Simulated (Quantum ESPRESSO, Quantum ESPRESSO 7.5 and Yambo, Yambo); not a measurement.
## A GW chain in Yambo: PbClF (1T monolayer (Janus))

Aim: the G0W0 gap of PbClF (1T monolayer (Janus)) on PBE, step by step.

Method: PBE and many-body steps on it, plane waves, in Quantum ESPRESSO 7.5 and Yambo 5.3.0.

### Step 1. Starting point

The cell holds 3 atoms: 1 Pb, 1 F and 1 Cl. Cell: a = 4.059 Å, b = 4.059 Å, c = 14.000 Å, α = 90.0°, β = 90.0°, γ = 120.0°. Vacuum lies along c.

The structure was relaxed with PBE. The runs that relaxed it are not among those shown. Spin-orbit coupling is left out unless a step names it.

### Step 2. Ground state

This step: Quantum ESPRESSO 7.5; DFT, PBE, plane waves, norm-conserving pseudopotentials.

The ground-state density comes first.

The input, pw.in:

```
&control
  calculation = 'scf'
  prefix = 'x'
  outdir = 'o'
  pseudo_dir = 'pseudo'
/
&system
  ibrav = 0
  nat = 3
  ntyp = 3
  ecutwfc = 76.0
  nbnd = 23
  force_symmorphic = .true.
/
&electrons
  conv_thr = 1e-10
  electron_maxstep = 80
  mixing_beta = 0.5
/
ATOMIC_SPECIES
  Pb 207.2 Pb.upf
  F 18.998 F.upf
  Cl 35.45 Cl.upf
CELL_PARAMETERS angstrom
  4.0591968055 0.0000000001 0.0000000000
  -2.0295984029 3.5153675525 0.0000000000
  0.0000000000 0.0000000000 14.0000000000
ATOMIC_POSITIONS crystal
  Pb 0.0000000000 0.0000000000 0.5198574122
  F 0.3333333333 0.6666666667 0.5825748545
  Cl 0.6666666667 0.3333333333 0.3975677333
K_POINTS automatic
  9 9 1 0 0 0
```

Started as:

```console
$ OMP_NUM_THREADS=1 mpirun -n 4 pw.x -nk 4 -in pw.in > pw.out
```

Log:

```text
Program PWSCF v.7.5 starts

     This program is part of the open-source Quantum ESPRESSO suite
     for quantum simulation of materials; please cite
         "P. Giannozzi et al., J. Phys.:Condens. Matter 21 395502 (2009);
         "P. Giannozzi et al., J. Phys.:Condens. Matter 29 465901 (2017);
         "P. Giannozzi et al., J. Chem. Phys. 152 154105 (2020);
     in publications or presentations arising from this work. More details at
     Message from routine setup:
     using ibrav=0 with symmetry is DISCOURAGED, use correct ibrav instead

     G-vector sticks info

     bravais-lattice index     =            0
     lattice parameter (alat)  =       7.6708  a.u.
     unit-cell volume          =    1348.1415 (a.u.)^3
     number of atoms/cell      =            3
     number of atomic types    =            3
     number of electrons       =        36.00
     number of Kohn-Sham states=           23
     kinetic-energy cutoff     =      76.0000  Ry
     charge density cutoff     =     304.0000  Ry
     scf convergence threshold =      1.0E-10
     mixing beta               =       0.5000
     number of iterations used =            8  plain     mixing
     Exchange-correlation= PBE
                           (   1   4   3   4   0   0   0)

     celldm(1)=   7.670770  celldm(2)=   0.000000  celldm(3)=   0.000000
     celldm(4)=   0.000000  celldm(5)=   0.000000  celldm(6)=   0.000000

     crystal axes: (cart. coord. in units of alat)
               a(1) = (   1.000000   0.000000   0.000000 )
               a(2) = (  -0.500000   0.866025   0.000000 )
               a(3) = (   0.000000   0.000000   3.448958 )

     reciprocal axes: (cart. coord. in units 2 pi/alat)
               b(1) = (  1.000000  0.577350 -0.000000 )
               b(2) = ( -0.000000  1.154701  0.000000 )
               b(3) = (  0.000000 -0.000000  0.289943 )
     Pseudo is Norm-conserving + core correction, Zval = 22.0
     Generated using ONCVPSP code by D. R. Hamann
     Using radial grid of 1692 points,  7 beta functions with:
     Pseudo is Norm-conserving + core correction, Zval =  7.0
     Generated using ONCVPSP code by D. R. Hamann
     Using radial grid of  832 points,  5 beta functions with:
     Pseudo is Norm-conserving + core correction, Zval =  7.0
     Generated using ONCVPSP code by D. R. Hamann
     Using radial grid of 1028 points,  6 beta functions with:
     Pb               22.00   207.20000     Pb( 1.00)
     F                 7.00    18.99800     F ( 1.00)
     Cl                7.00    35.45000     Cl( 1.00)

      6 Sym. Ops. (no inversion) found

   Cartesian axes

     site n.     atom                  positions (alat units)
         1        Pb     tau(   1) = (   0.0000000   0.0000000   1.7929665  )
         2        F      tau(   2) = (  -0.0000000   0.5773503   2.0092763  )
         3        Cl     tau(   3) = (   0.5000000   0.2886751   1.3711945  )

     number of k points=    12
                       cart. coord. in units 2pi/alat
        k(    1) = (   0.0000000   0.0000000   0.0000000), wk =   0.0246914
        k(    2) = (  -0.0000000   0.1283001   0.0000000), wk =   0.1481481
        k(    3) = (  -0.0000000   0.2566001   0.0000000), wk =   0.1481481
        k(    4) = (  -0.0000000   0.3849002   0.0000000), wk =   0.1481481
        k(    5) = (  -0.0000000   0.5132002   0.0000000), wk =   0.1481481
        k(    6) = (   0.1111111   0.1924501   0.0000000), wk =   0.1481481
        k(    7) = (   0.1111111   0.3207501   0.0000000), wk =   0.2962963
        k(    8) = (   0.1111111   0.4490502   0.0000000), wk =   0.2962963
        k(    9) = (   0.1111111   0.5773503   0.0000000), wk =   0.1481481
        k(   10) = (   0.2222222   0.3849002   0.0000000), wk =   0.1481481
        k(   11) = (   0.2222222   0.5132002   0.0000000), wk =   0.2962963
        k(   12) = (   0.3333333   0.5773503   0.0000000), wk =   0.0493827

     Dense  grid:   120711 G-vectors     FFT dimensions: (  45,  45, 150)

     Initial potential from superposition of free atoms

     starting charge      35.9978, renormalised to      36.0000
     Starting wfcs are   21 randomized atomic wfcs +    2 random wfcs

     per-process dynamical memory:    89.2 Mb

     Self-consistent Calculation

     iteration #  1     ecut=    76.00 Ry     beta= 0.50

     Threshold (ethr) on eigenvalues was too large:
     Diagonalizing with lowered threshold

     total energy              =    -501.77284493 Ry
     estimated scf accuracy    <       0.34557555 Ry

     iteration #  2     ecut=    76.00 Ry     beta= 0.50

     total energy              =    -501.86438819 Ry
     estimated scf accuracy    <       0.09583853 Ry

     iteration #  3     ecut=    76.00 Ry     beta= 0.50

     total energy              =    -501.88205751 Ry
     estimated scf accuracy    <       0.00720010 Ry

     iteration #  4     ecut=    76.00 Ry     beta= 0.50

     total energy              =    -501.88320471 Ry
     estimated scf accuracy    <       0.00365935 Ry

     iteration #  5     ecut=    76.00 Ry     beta= 0.50

     total energy              =    -501.88360792 Ry
     estimated scf accuracy    <       0.00013500 Ry

     iteration #  6     ecut=    76.00 Ry     beta= 0.50

     total energy              =    -501.88364019 Ry
     estimated scf accuracy    <       0.00000770 Ry

     iteration #  7     ecut=    76.00 Ry     beta= 0.50

     total energy              =    -501.88364173 Ry
     estimated scf accuracy    <       0.00000135 Ry

     iteration #  8     ecut=    76.00 Ry     beta= 0.50

     total energy              =    -501.88364190 Ry
     estimated scf accuracy    <       0.00000022 Ry

     iteration #  9     ecut=    76.00 Ry     beta= 0.50

     total energy              =    -501.88364196 Ry
     estimated scf accuracy    <       0.00000002 Ry

     iteration # 10     ecut=    76.00 Ry     beta= 0.50

     total energy              =    -501.88364196 Ry
     estimated scf accuracy    <          5.3E-09 Ry

     iteration # 11     ecut=    76.00 Ry     beta= 0.50

     End of self-consistent calculation

          k = 0.0000 0.0000 0.0000 ( 15085 PWs)   bands (ev):

  -140.8387 -82.5541 -82.5187 -82.5187 -23.8081 -17.9477 -17.9477 -17.9443
   -17.9166 -17.9166 -16.1342  -8.8101  -5.4528  -5.4528  -4.8446  -3.6695
    -3.6695  -3.4314   0.6942   3.5013   3.5013   3.7457   4.5177

          k =-0.0000 0.1283 0.0000 ( 15135 PWs)   bands (ev):

  -140.8387 -82.5541 -82.5187 -82.5187 -23.8051 -17.9640 -17.9409 -17.9264
   -17.9215 -17.9159 -16.0840  -8.8758  -5.5288  -5.4994  -4.7744  -3.9164
    -3.7004  -3.2950   0.8963   3.0428   3.5691   3.9855   4.6659

          k =-0.0000 0.2566 0.0000 ( 15092 PWs)   bands (ev):

  -140.8387 -82.5541 -82.5188 -82.5187 -23.7976 -17.9745 -17.9322 -17.9322
   -17.9092 -17.9052 -15.9578  -9.0432  -5.6778  -5.6176  -4.7100  -4.2368
    -3.7721  -3.1415   1.2011   2.6145   3.7145   4.4434   5.0287

          k =-0.0000 0.3849 0.0000 ( 15082 PWs)   bands (ev):

     [... further k-points ...]

     highest occupied, lowest unoccupied level (ev):    -2.9013    0.6942

!    total energy              =    -501.88364196 Ry
     estimated scf accuracy    <          3.5E-11 Ry

     The total energy is the sum of the following terms:
     one-electron contribution =   -1103.68048291 Ry
     hartree contribution      =     544.62919680 Ry
     xc contribution           =     -87.99861548 Ry
     ewald contribution        =     145.16625962 Ry

     convergence has been achieved in  11 iterations

     XML data file, charge density, pseudopotentials, collected wavefunctions

=------------------------------------------------------------------------------=
   JOB DONE.
=------------------------------------------------------------------------------=
```

Wall time 18 s (4 MPI ranks of Arm Neoverse V2, shared host); peak memory 0.61 GiB; 73 s of CPU time.

Numbers from this step:

| Quantity | Value |
| --- | --- |
| total energy | -6828.4748 eV |
| gap | 3.596 eV |
| k of the valence top | 0.3333, 0.3333, 0 |
| k of the conduction bottom | 0, 0, 0 |
| least direct gap | 4.126 eV |

The gap is indirect, with the least direct gap 0.53 eV higher.

### Step 3. Bands along the symmetry lines

Levels along a band path, at the cheap level, show where the edges lie and whether the meshes to come will hold them.

The input, pw.in:

```
&control
  calculation = 'bands'
  prefix = 'x'
  outdir = 'o'
  pseudo_dir = 'pseudo'
/
&system
  ibrav = 0
  nat = 3
  ntyp = 3
  ecutwfc = 76.0
  nbnd = 24
  force_symmorphic = .true.
/
&electrons
  conv_thr = 1e-9
  electron_maxstep = 80
  diago_full_acc = .true.
  diago_thr_init = 5e-6
/
ATOMIC_SPECIES
  Pb 207.2 Pb.upf
  F 18.998 F.upf
  Cl 35.45 Cl.upf
CELL_PARAMETERS angstrom
  4.0591968055 0.0000000001 0.0000000000
  -2.0295984029 3.5153675525 0.0000000000
  0.0000000000 0.0000000000 14.0000000000
ATOMIC_POSITIONS crystal
  Pb 0.0000000000 0.0000000000 0.5198574122
  F 0.3333333333 0.6666666667 0.5825748545
  Cl 0.6666666667 0.3333333333 0.3975677333
K_POINTS crystal
  25
  0.00000000 0.00000000 0.00000000 1
  0.06250000 0.00000000 0.00000000 1
  0.12500000 0.00000000 0.00000000 1
  0.18750000 0.00000000 0.00000000 1
  0.25000000 0.00000000 0.00000000 1
  0.31250000 0.00000000 0.00000000 1
  0.37500000 0.00000000 0.00000000 1
  0.43750000 0.00000000 0.00000000 1
  0.50000000 0.00000000 0.00000000 1
  0.47916667 0.04166667 0.00000000 1
  0.45833333 0.08333333 0.00000000 1
  0.43750000 0.12500000 0.00000000 1
  0.41666666 0.16666666 0.00000000 1
  0.39583333 0.20833333 0.00000000 1
  0.37500000 0.25000000 0.00000000 1
  0.35416666 0.29166666 0.00000000 1
  0.33333333 0.33333333 0.00000000 1
  0.29166666 0.29166666 0.00000000 1
  0.25000000 0.25000000 0.00000000 1
  0.20833333 0.20833333 0.00000000 1
  0.16666666 0.16666666 0.00000000 1
  0.12500000 0.12500000 0.00000000 1
  0.08333333 0.08333333 0.00000000 1
  0.04166667 0.04166667 0.00000000 1
  0.00000000 0.00000000 0.00000000 1
```

Log:

```text
[banner, memory and clock lines left out]
Program PWSCF v.7.5 starts

     Atomic positions and unit cell read from directory:
     o/x.save/

     Message from routine setup:
     using ibrav=0 with symmetry is DISCOURAGED, use correct ibrav instead

     G-vector sticks info

     bravais-lattice index     =            0
     lattice parameter (alat)  =       7.6708  a.u.
     unit-cell volume          =    1348.1415 (a.u.)^3
     number of atoms/cell      =            3
     number of atomic types    =            3
     number of electrons       =        36.00
     number of Kohn-Sham states=           24
     kinetic-energy cutoff     =      76.0000  Ry
     charge density cutoff     =     304.0000  Ry
     Exchange-correlation= PBE
                           (   1   4   3   4   0   0   0)

     celldm(1)=   7.670770  celldm(2)=   0.000000  celldm(3)=   0.000000
     celldm(4)=   0.000000  celldm(5)=   0.000000  celldm(6)=   0.000000

     crystal axes: (cart. coord. in units of alat)
               a(1) = (   1.000000   0.000000   0.000000 )
               a(2) = (  -0.500000   0.866025   0.000000 )
               a(3) = (   0.000000   0.000000   3.448958 )

     reciprocal axes: (cart. coord. in units 2 pi/alat)
               b(1) = (  1.000000  0.577350 -0.000000 )
               b(2) = ( -0.000000  1.154701  0.000000 )
               b(3) = (  0.000000 -0.000000  0.289943 )
     Pseudo is Norm-conserving + core correction, Zval = 22.0
     Generated using ONCVPSP code by D. R. Hamann
     Using radial grid of 1692 points,  7 beta functions with:
     Pseudo is Norm-conserving + core correction, Zval =  7.0
     Generated using ONCVPSP code by D. R. Hamann
     Using radial grid of  832 points,  5 beta functions with:
     Pseudo is Norm-conserving + core correction, Zval =  7.0
     Generated using ONCVPSP code by D. R. Hamann
     Using radial grid of 1028 points,  6 beta functions with:
     Pb               22.00   207.20000     Pb( 1.00)
     F                 7.00    18.99800     F ( 1.00)
     Cl                7.00    35.45000     Cl( 1.00)

      6 Sym. Ops. (no inversion) found

   Cartesian axes

     site n.     atom                  positions (alat units)
         1        Pb     tau(   1) = (   0.0000000   0.0000000   1.7929665  )
         2        F      tau(   2) = (  -0.0000000   0.5773503   2.0092763  )
         3        Cl     tau(   3) = (   0.5000000   0.2886751   1.3711945  )

     number of k points=    25
                       cart. coord. in units 2pi/alat
        k(    1) = (   0.0000000   0.0000000   0.0000000), wk =   0.0800000
        k(    2) = (   0.0625000   0.0360844   0.0000000), wk =   0.0800000
        k(    3) = (   0.1250000   0.0721688   0.0000000), wk =   0.0800000
[...]
[... 13 further rows ...]
        k(   24) = (   0.0416667   0.0721688   0.0000000), wk =   0.0800000
        k(   25) = (   0.0000000   0.0000000   0.0000000), wk =   0.0800000

     Dense  grid:   120711 G-vectors     FFT dimensions: (  45,  45, 150)

     The potential is recalculated from file :
     o/x.save/charge-density

     Starting wfcs are   21 randomized atomic wfcs +    3 random wfcs

     Band Structure Calculation

     End of band structure calculation

          k = 0.0000 0.0000 0.0000 ( 15085 PWs)   bands (ev):

  -140.8387 -82.5541 -82.5187 -82.5187 -23.8081 -17.9478 -17.9478 -17.9444
   -17.9166 -17.9166 -16.1342  -8.8101  -5.4528  -5.4528  -4.8446  -3.6694
    -3.6694  -3.4314   0.6942   3.5013   3.5013   3.7457   4.5177   5.4831

          k = 0.0625 0.0361 0.0000 ( 15135 PWs)   bands (ev):

[...]
k = 0.1250 0.0722 0.0000 ( 15133 PWs)   bands (ev):

[...]
k = 0.0417 0.0722 0.0000 ( 15127 PWs)   bands (ev):

[...]
k = 0.0000 0.0000 0.0000 ( 15085 PWs)   bands (ev):

[...]
-17.9166 -17.9166 -16.1342  -8.8101  -5.4528  -5.4528  -4.8446  -3.6694
    -3.6694  -3.4314   0.6942   3.5013   3.5013   3.7457   4.5177   5.4831

     XML data file, pseudopotentials, collected wavefunctions
```

The job ended after 10 s (4 MPI ranks; peak memory 0.48 GiB; 41 s of CPU time).

This step gave:

| Property | Result |
| --- | --- |
| gap | 3.595 eV |
| k of the valence top | 0.3333, 0.3333, 0 |
| k of the conduction bottom | 0, 0, 0 |
| least direct gap | 4.126 eV |

The gap is 3.595 eV, as in the run before at this level.

Electronic bands along the path, in eV, zero at the top of the highest filled band:

| point | band 15 | band 16 | band 17 | band 18 | band 19 | band 20 | band 21 | band 22 |
| --- | --- | --- | --- | --- | --- | --- | --- | --- |
| Γ | -1.94 | -0.77 | -0.77 | -0.53 | 3.60 | 6.40 | 6.40 | 6.65 |
| halfway | -1.83 | -1.37 | -0.89 | -0.22 | 4.14 | 5.48 | 6.65 | 7.50 |
| M | -2.04 | -1.22 | -0.99 | -0.29 | 4.32 | 5.40 | 6.80 | 8.72 |
| halfway | -2.13 | -1.27 | -1.12 | -0.13 | 4.69 | 5.46 | 6.26 | 9.07 |
| K | -2.33 | -1.42 | -1.08 | 0.00 | 5.20 | 5.51 | 5.69 | 9.67 |
| halfway | -1.85 | -1.32 | -1.04 | -0.17 | 4.33 | 5.46 | 6.47 | 7.75 |
| Γ | -1.94 | -0.77 | -0.77 | -0.53 | 3.60 | 6.40 | 6.40 | 6.65 |

### Step 4. Empty states on the mesh, 9×9×1 mesh, 126 bands

The sums over transitions need many empty states on a uniform mesh; this step solves for them.

The input, pw.in:

```
&control
  calculation = 'nscf'
  prefix = 'x'
  outdir = 'o'
  pseudo_dir = 'pseudo'
/
&system
  ibrav = 0
  nat = 3
  ntyp = 3
  ecutwfc = 76.0
  nbnd = 126
  force_symmorphic = .true.
/
&electrons
  conv_thr = 1e-9
  electron_maxstep = 80
  diago_full_acc = .true.
  diago_thr_init = 5e-6
/
ATOMIC_SPECIES
  Pb 207.2 Pb.upf
  F 18.998 F.upf
  Cl 35.45 Cl.upf
CELL_PARAMETERS angstrom
  4.0591968055 0.0000000001 0.0000000000
  -2.0295984029 3.5153675525 0.0000000000
  0.0000000000 0.0000000000 14.0000000000
ATOMIC_POSITIONS crystal
  Pb 0.0000000000 0.0000000000 0.5198574122
  F 0.3333333333 0.6666666667 0.5825748545
  Cl 0.6666666667 0.3333333333 0.3975677333
K_POINTS automatic
  9 9 1 0 0 0
```

Log:

```text
[banner, memory and clock lines left out]
Program PWSCF v.7.5 starts

     Atomic positions and unit cell read from directory:
     o/x.save/

     Message from routine setup:
     using ibrav=0 with symmetry is DISCOURAGED, use correct ibrav instead

     G-vector sticks info

     bravais-lattice index     =            0
     lattice parameter (alat)  =       7.6708  a.u.
     unit-cell volume          =    1348.1415 (a.u.)^3
     number of atoms/cell      =            3
     number of atomic types    =            3
     number of electrons       =        36.00
     number of Kohn-Sham states=          126
     kinetic-energy cutoff     =      76.0000  Ry
     charge density cutoff     =     304.0000  Ry
     Exchange-correlation= PBE
                           (   1   4   3   4   0   0   0)

     celldm(1)=   7.670770  celldm(2)=   0.000000  celldm(3)=   0.000000
     celldm(4)=   0.000000  celldm(5)=   0.000000  celldm(6)=   0.000000

     crystal axes: (cart. coord. in units of alat)
               a(1) = (   1.000000   0.000000   0.000000 )
               a(2) = (  -0.500000   0.866025   0.000000 )
               a(3) = (   0.000000   0.000000   3.448958 )

     reciprocal axes: (cart. coord. in units 2 pi/alat)
               b(1) = (  1.000000  0.577350 -0.000000 )
               b(2) = ( -0.000000  1.154701  0.000000 )
               b(3) = (  0.000000 -0.000000  0.289943 )
     Pseudo is Norm-conserving + core correction, Zval = 22.0
     Generated using ONCVPSP code by D. R. Hamann
     Using radial grid of 1692 points,  7 beta functions with:
     Pseudo is Norm-conserving + core correction, Zval =  7.0
     Generated using ONCVPSP code by D. R. Hamann
     Using radial grid of  832 points,  5 beta functions with:
     Pseudo is Norm-conserving + core correction, Zval =  7.0
     Generated using ONCVPSP code by D. R. Hamann
     Using radial grid of 1028 points,  6 beta functions with:
     Pb               22.00   207.20000     Pb( 1.00)
     F                 7.00    18.99800     F ( 1.00)
     Cl                7.00    35.45000     Cl( 1.00)

      6 Sym. Ops. (no inversion) found

   Cartesian axes

     site n.     atom                  positions (alat units)
         1        Pb     tau(   1) = (   0.0000000   0.0000000   1.7929665  )
         2        F      tau(   2) = (  -0.0000000   0.5773503   2.0092763  )
         3        Cl     tau(   3) = (   0.5000000   0.2886751   1.3711945  )

     number of k points=    12
                       cart. coord. in units 2pi/alat
        k(    1) = (   0.0000000   0.0000000   0.0000000), wk =   0.0246914
        k(    2) = (  -0.0000000   0.1283001   0.0000000), wk =   0.1481481
        k(    3) = (  -0.0000000   0.2566001   0.0000000), wk =   0.1481481
[...]
k(   11) = (   0.2222222   0.5132002   0.0000000), wk =   0.2962963
        k(   12) = (   0.3333333   0.5773503   0.0000000), wk =   0.0493827

     Dense  grid:   120711 G-vectors     FFT dimensions: (  45,  45, 150)

     The potential is recalculated from file :
     o/x.save/charge-density

     Starting wfcs are   21 randomized atomic wfcs +  105 random wfcs

     Band Structure Calculation

     End of band structure calculation

          k = 0.0000 0.0000 0.0000 ( 15085 PWs)   bands (ev):

  -140.8387 -82.5541 -82.5187 -82.5187 -23.8081 -17.9478 -17.9478 -17.9444
   -17.9166 -17.9166 -16.1342  -8.8101  -5.4528  -5.4528  -4.8446  -3.6694
    -3.6694  -3.4314   0.6942   3.5013   3.5013   3.7457   4.5177   5.4831
[...]
[... 4 further rows ...]
[...]
39.5290  39.5290  39.7726  39.7726  40.0993  40.1288

          k =-0.0000 0.1283 0.0000 ( 15135 PWs)   bands (ev):

[...]
[... 4 further rows ...]
[...]
38.3959  38.4430  39.1118  39.3903  39.6072  39.7627

          k =-0.0000 0.2566 0.0000 ( 15092 PWs)   bands (ev):

[...]
23.4900  23.8957  24.3830  24.8953  24.8990  25.6638  25.8632  26.1825
     [... 4 further rows ...]
    35.7125  36.0949  36.2719  36.3818  36.7564  36.8435  36.9609  37.4561
    37.4839  37.6405  38.1377  38.3126  38.7128  38.7227

          k =-0.0000 0.3849 0.0000 ( 15082 PWs)   bands (ev):

     [... further k-points ...]

     highest occupied, lowest unoccupied level (ev):    -2.9013    0.6942

     XML data file, pseudopotentials, collected wavefunctions
```

Elapsed: 54 s, on 4 MPI ranks; peak memory 0.98 GiB.

Numbers from this step:

* gap: 3.596 eV
* k of the valence top: 0.3333, 0.3333, 0
* k of the conduction bottom: 0, 0, 0
* least direct gap: 4.126 eV
* k points computed: 12
* lowest point of the top converged band, above the valence top: 39.72 eV

On this mesh the gap is 3.596 eV.

(Continued in part 2 of 2.)

[Paths, hosts, dates, memory and timing lines, banners, echoed tables and standing remarks are left out of the program output.]

[Logs are printed without paths, hosts, clocks, repeated set-up lines and the standing remarks that a program may print on its own settings, such as how far it seeks lower states.]

[Runs of the session that timed out or met a known fault of the program may be left out.]

[Hosts, paths, dates, database ids (printed as entryN), source tags and the programs' standing remarks are cut or masked in the printed files.]
